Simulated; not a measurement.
# Simulated STM of W(100)-(3x1)-O, bridge site, part 2 of 2

Wanted: filled- and empty-state images of W(100)-(3x1)-O, bridge site.

Plane-wave DFT, PBE, built-in PAW (the session's first sound run).

So far, work function, upper face (eV): step 2 (relaxing the slab) 4.56.

## 3. Images and spectra (continued)

Band density in the ca plane at fractional y = 0.000, with atoms of W and O within 0.2 Å of it.

Values in Å⁻³, 13 rows by 16 columns, each cell a mean:
```
0.15 0.21 0.04 0.03 0.05 0.03 0.03 0.09 0.08 0.01 0.00 0.00 0.00 0.00 0.00 0.00
0.07 0.07 0.02 0.01 0.02 0.02 0.02 0.04 0.03 0.01 0.00 0.00 0.00 0.00 0.00 0.00
0.07 0.06 0.01 0.01 0.02 0.01 0.02 0.04 0.03 0.01 0.00 0.00 0.00 0.00 0.00 0.00
0.14 0.20 0.04 0.03 0.04 0.02 0.07 0.14 0.06 0.01 0.00 0.00 0.00 0.00 0.00 0.00
0.13 0.20 0.04 0.03 0.05 0.02 0.08 0.14 0.06 0.01 0.00 0.00 0.00 0.00 0.00 0.00
0.10 0.11 0.02 0.02 0.02 0.01 0.03 0.07 0.04 0.01 0.00 0.00 0.00 0.00 0.00 0.00
0.06 0.04 0.01 0.01 0.02 0.01 0.02 0.03 0.03 0.01 0.00 0.00 0.00 0.00 0.00 0.00
0.13 0.16 0.03 0.02 0.03 0.02 0.03 0.06 0.06 0.01 0.00 0.00 0.00 0.00 0.00 0.00
0.13 0.19 0.04 0.04 0.05 0.03 0.04 0.11 0.07 0.01 0.00 0.00 0.00 0.00 0.00 0.00
0.13 0.17 0.04 0.02 0.04 0.02 0.06 0.12 0.02 0.01 0.00 0.00 0.00 0.00 0.00 0.00
0.06 0.04 0.01 0.01 0.02 0.01 0.01 0.01 0.05 0.03 0.00 0.00 0.00 0.00 0.00 0.00
0.10 0.10 0.02 0.01 0.02 0.01 0.04 0.07 0.02 0.01 0.00 0.00 0.00 0.00 0.00 0.00
0.14 0.20 0.04 0.04 0.05 0.02 0.05 0.13 0.04 0.00 0.00 0.00 0.00 0.00 0.00 0.00
```
Columns run along c (16.0 Å, from fractional 0.30 to 0.94 of the cell), rows up along a (9.5 Å). Atoms in or near the plane, at fractional coordinates: W at (0.34, 0.00), W at (0.34, 0.33), W at (0.34, 0.67), W at (0.47, 0.00), W at (0.47, 0.34), W at (0.47, 0.67), W at (0.59, 0.02), W at (0.59, 0.32), W at (0.59, 0.67), O at (0.64, 0.17).

Band density in the ca plane at fractional y = 0.000, with atoms of W and O within 0.2 Å of it.

Ten steps, logarithmic in the rise over the least value, from '0' (0.00 Å⁻³) to '9' (0.37 Å⁻³), each cell a mean:
```
79999976568888766677899753110000000000000000
78999865567777766667787643210000000000000000
67777655556666666666666543110000000000000000
66766544555555555666666543110000000000000000
67776655556556555566666543110000000000000000
68888765567666655677777643210000000000000000
79999976568888655789998643210000000000000000
79999976567888655789998643210000000000000000
79999976568888655789998643210000000000000000
78999865567777655688898643210000000000000000
67777655566666555666676543110000000000000000
66766544555555555566666543110000000000000000
67776654555556666666666543110000000000000000
68888765566667666667777643210000000000000000
79999976568888766667788753110000000000000000
79999976568888666677899753100000000000000000
79999976568888656789898642100000000000000000
78999876567777665689987433210000000000000000
67777665566666655567754666310000000000000000
66766554555556654455535898520000000000000000
67776655555566655456545787420000000000000000
68888765566667655678875454210000000000000000
79999976568888666789997532100000000000000000
79999976568888656688898743100000000000000000
```
Columns run along c (16.0 Å, from fractional 0.30 to 0.94 of the cell), rows up along a (9.5 Å). Atoms in or near the plane, at fractional coordinates: W at (0.34, 0.00), W at (0.34, 0.33), W at (0.34, 0.67), W at (0.47, 0.00), W at (0.47, 0.34), W at (0.47, 0.67), W at (0.59, 0.02), W at (0.59, 0.32), W at (0.59, 0.67), O at (0.64, 0.17).

By hand: a state at energy E under a flat barrier decays with κ = 0.512 √(barrier in eV) Å⁻¹. For the window at +0.3 V the mean barrier is 4.54 − (+0.15) = 4.39 eV, so κ = 1.07 Å⁻¹ for states at the zone centre; the fit gives 1.13 Å⁻¹. It is larger, as for states with momentum along the surface, which decay faster.

Over the biases and setpoints the corrugation runs from 0.70 to 1.5 Å.

## 4. The same run with other settings

A run with a changed input: it repeats the earlier run that gave the images with kpoints.mp_grid.grid from [8, 20, 1] to [2, 5, 1]; its output block differs too.

The input, input.yaml:

```yaml
crystal:
  lattice:
    - [9.48, 0.0, 0.0]
    - [0.0, 3.16, 0.0]
    - [0.0, 0.0, 25.0258534521]
  atoms:
    - { symbol: W, position: [1.7e-09, 0.0, 0.3396487563] }
    - { symbol: W, position: [0.3333333317, 0.0, 0.3396487563] }
    - { symbol: W, position: [0.6666666667, 0.0, 0.3396487563] }
    - { symbol: W, position: [0.1666666667, 0.5, 0.4027834663] }
    - { symbol: W, position: [0.5000000017, 0.5, 0.4027834663] }
    - { symbol: W, position: [0.8333333317, 0.5, 0.4027834663] }
    - { symbol: W, position: [-0.0022311766, 0.0, 0.4657677263] }
    - { symbol: W, position: [0.33556451, 0.0, 0.4657677263] }
    - { symbol: W, position: [0.6666666667, 0.0, 0.4662047885] }
    - { symbol: W, position: [0.1666666667, 0.5, 0.5279675639] }
    - { symbol: W, position: [0.4999426671, 0.5, 0.5321857664] }
    - { symbol: W, position: [0.8333906663, 0.5, 0.5321857664] }
    - { symbol: W, position: [0.0155234212, 0.0, 0.592543767] }
    - { symbol: W, position: [0.3178099121, 0.0, 0.592543767] }
    - { symbol: W, position: [0.6666666667, 0.0, 0.5882285788] }
    - { symbol: O, position: [0.1666666667, 0.0, 0.644535767] }
kpoints:
  mp_grid: { grid: [2, 5, 1] }
hamiltonian:
  xc: pbe
scf:
  occupations: { method: fermi_dirac, width: 0.05 }
  convergence: { dr2_threshold: 1.0e-09 }
  n_extra_bands: 31
efield:
  axis: 3
  dipole_correction: true
  ramp_position: 0.97
  ramp_width: 0.06
output:
  band_densities: [{ e_range: [-1.0, 0] }, { e_range: [0, 1.0] }]
  write_potential: true
  write_density: true
  volumetric_format: npy
```

The run is started by

```
$ dft run input.yaml --threads 4 --pin off --max-ram 6144MiB --backend cpu --events-out ev --progress --plain --runs-dir out
```

Wall time 26 s (4 threads of Arm Neoverse V2, shared host); peak memory 2.3 GiB.

```
                                    quantity  this run  earlier run  difference
              work function, upper face (eV)     4.482        4.536      -0.054
              work function, lower face (eV)     4.231        4.251      -0.020
               dipole along the normal (e·Å)  -0.04163     -0.04722      0.0056
                decay constant at -1 V (Å⁻¹)     1.198        1.193      0.0046
corrugation at -1 V, setpoint from 3.5 Å (Å)    0.7845       0.8991       -0.11
                decay constant at +1 V (Å⁻¹)     1.107        1.099      0.0082
corrugation at +1 V, setpoint from 3.5 Å (Å)     1.449        1.468      -0.019
```

What moves beyond 0.01 in its unit (for the dipole 0.5 % and 5e-5 e·Å, for corrugations under 0.1 Å a tenth of their size): dipole along the normal (+0.00559 e·Å), corrugation at -1 V, setpoint from 3.5 Å (-0.115 Å), work function, upper face (-0.0535 eV), work function, lower face (-0.0198 eV) and corrugation at +1 V, setpoint from 3.5 Å (-0.0189 Å).

The change shows in the results, which are not taken further.

## 5. Varying the input: kpoints.mp_grid.shift = [0.5, 0.5, 0.0]

Another changed input: it repeats the earlier run that gave the images with kpoints.mp_grid.shift to [0.5, 0.5, 0.0]; its output block differs too.

input.yaml: that of step 4 with these lines changed.

```diff
@@ -23,3 +23,3 @@
 kpoints:
-  mp_grid: { grid: [2, 5, 1] }
+  mp_grid: { grid: [8, 20, 1], shift: [0.5, 0.5, 0.0] }
 hamiltonian:
```

Elapsed: 3.3 min, on 4 threads; peak memory 5.2 GiB.

This step gave:

```yaml
energy_at_zero_smearing: -156326.1636 eV
work_function_upper_face: 4.537 eV
work_function_lower_face: 4.252 eV
dipole_along_the_normal: -0.04720 e·Å
decay_constant_at_minus_1_v: 1.191 Å⁻¹
decay_constant_at_plus_1_v: 1.098 Å⁻¹
step_between_the_vacuum_levels: 0.2851 eV
```

Tip height over the top atom over a1 and a2. Constant current at the density 6.570e-06 e/Å^3, sample bias -1 V.

Ten even steps from '_' (2.80 Å) to '@' (3.71 Å):
```
**==::....::==++##%%%%@@@@@@@@@@@@@@@@%%##**
**==::....::==++##%%%%@@@@@@@@@@@@@@@@%%##**
**==::....::==++##%%%%@@@@@@@@@@@@@@@@%%##**
**==::....::==++##%%%%@@@@@@@@@@@@@@@@%%##**
++==::....::==++##%%%%@@@@@@@@@@@@@@@@%%##**
++==::____::==++##%%%%@@@@@@@@@@@@@@@@%%##**
++==::____::==++##%%%%@@@@@@@@@@@@@@@@%%##**
++==::____..--++##%%%%@@@@@@@@@@@@@@@@%%##**
++==::____..--++##%%%%@@@@@@@@@@@@@@@@%%##**
++==..____..--++##%%%%@@@@@@@@@@@@@@@@%%##**
++==..____..--++**%%%%@@@@@@@@@@@@@@@@%%##**
++--..____..--++**%%%%@@@@@@@@@@@@@@@@%%##**
++==..____..--++**%%%%@@@@@@@@@@@@@@@@%%##**
++==..____..--++##%%%%@@@@@@@@@@@@@@@@%%##**
++==::____..--++##%%%%@@@@@@@@@@@@@@@@%%##**
++==::____..--++##%%%%@@@@@@@@@@@@@@@@%%##**
++==::____::==++##%%%%@@@@@@@@@@@@@@@@%%##**
++==::____::==++##%%%%@@@@@@@@@@@@@@@@%%##**
++==::....::==++##%%%%@@@@@@@@@@@@@@@@%%##**
**==::....::==++##%%%%@@@@@@@@@@@@@@@@%%##**
**==::....::==++##%%%%@@@@@@@@@@@@@@@@%%##**
**==::....::==++##%%%%@@@@@@@@@@@@@@@@%%##**
**==::....::==++##%%%%@@@@@@@@@@@@@@@@%%##**
**==::....::==++##%%%%@@@@@@@@@@@@@@@@%%##**
```
Columns: a1 from 0 to 0.984; rows upwards: a2 from 0 to 0.958.

Tip height over the top atom over a1 and a2. Constant current at the density 1.906e-05 e/Å^3, sample bias +1 V.

Ten even steps from '0' (2.43 Å) to '9' (3.85 Å):
```
5322223567889999998765
5322223567889999998765
5322123567889999998765
5321123567889999998765
5321123467889999998765
5321123467889999998765
5321113467889999998765
4310013467889999998765
4310013467889999998765
4310013467889999998765
4310013467889999998765
4310013467889999998765
4310013467889999998765
4310013467889999998765
4310013467889999998765
4310013467889999998765
5321113467889999998765
5321123467889999998765
5321123467889999998765
5321123567889999998765
5322123567889999998765
5322223567889999998765
5322223567889999998765
5322223567889999998765
```
Columns: a1 from 0 to 0.984; rows upwards: a2 from 0 to 0.958.

```
                                    quantity  this run  earlier run  difference
              work function, upper face (eV)     4.537        4.536      9.6e-4
              work function, lower face (eV)     4.252        4.251      0.0011
               dipole along the normal (e·Å)  -0.04720     -0.04722      2.5e-5
                decay constant at -1 V (Å⁻¹)     1.191        1.193     -0.0025
corrugation at -1 V, setpoint from 3.5 Å (Å)    0.9329       0.8991       0.034
                decay constant at +1 V (Å⁻¹)     1.098        1.099     -0.0010
corrugation at +1 V, setpoint from 3.5 Å (Å)     1.435        1.468      -0.033
```

What moves beyond 0.01 in its unit (for the dipole 0.5 % and 5e-5 e·Å, for corrugations under 0.1 Å a tenth of their size): corrugation at -1 V, setpoint from 3.5 Å (+0.0338 Å) and corrugation at +1 V, setpoint from 3.5 Å (-0.0328 Å).

## 6. What came out

```
work function                                                         : 4.54 eV
filled states, sample bias -0.3 V, setpoint the mean density at 3.5 Å : corrugation 0.78 Å, highest 1.6 Å off the nearest upper atom (W)
filled states, sample bias -1 V, setpoint the mean density at 3.5 Å   : corrugation 0.90 Å, highest 1.6 Å off the nearest upper atom (W)
filled states, sample bias -2 V, setpoint the mean density at 3.5 Å   : corrugation 0.70 Å, highest 1.6 Å off the nearest upper atom (W)
empty states, sample bias +0.3 V, setpoint the mean density at 3.5 Å  : corrugation 1.4 Å, highest 1.6 Å off the nearest upper atom (W)
empty states, sample bias +1 V, setpoint the mean density at 3.5 Å    : corrugation 1.5 Å, highest over W
empty states, sample bias +2 V, setpoint the mean density at 3.5 Å    : corrugation 1.3 Å, highest over W
```

In words: The bright spots lie over a site between the upper atoms in the filled states and over a site between the upper atoms or, by bias and height, over W in the empty states, with corrugations from 0.70 to 1.5 Å. Between 3 and 5 Å the density falls as exp(−2κz) with κ from 1.06 to 1.22 Å⁻¹, so the current drops by a factor of 8.3 to 11 per ångström. The Tersoff-Hamann model takes an s-wave tip and leaves out forces between tip and sample. The in-plane cell was held at the value typed in, not relaxed. Spin-orbit coupling is left out, which matters for the bands of elements this heavy.

[Logs are printed without paths, hosts, clocks, repeated set-up lines and the standing remarks that a program may print on its own settings, such as how far it seeks lower states.]

[Hosts, paths, dates, database ids (printed as entryN), source tags and the programs' standing remarks are cut or masked in the printed files.]
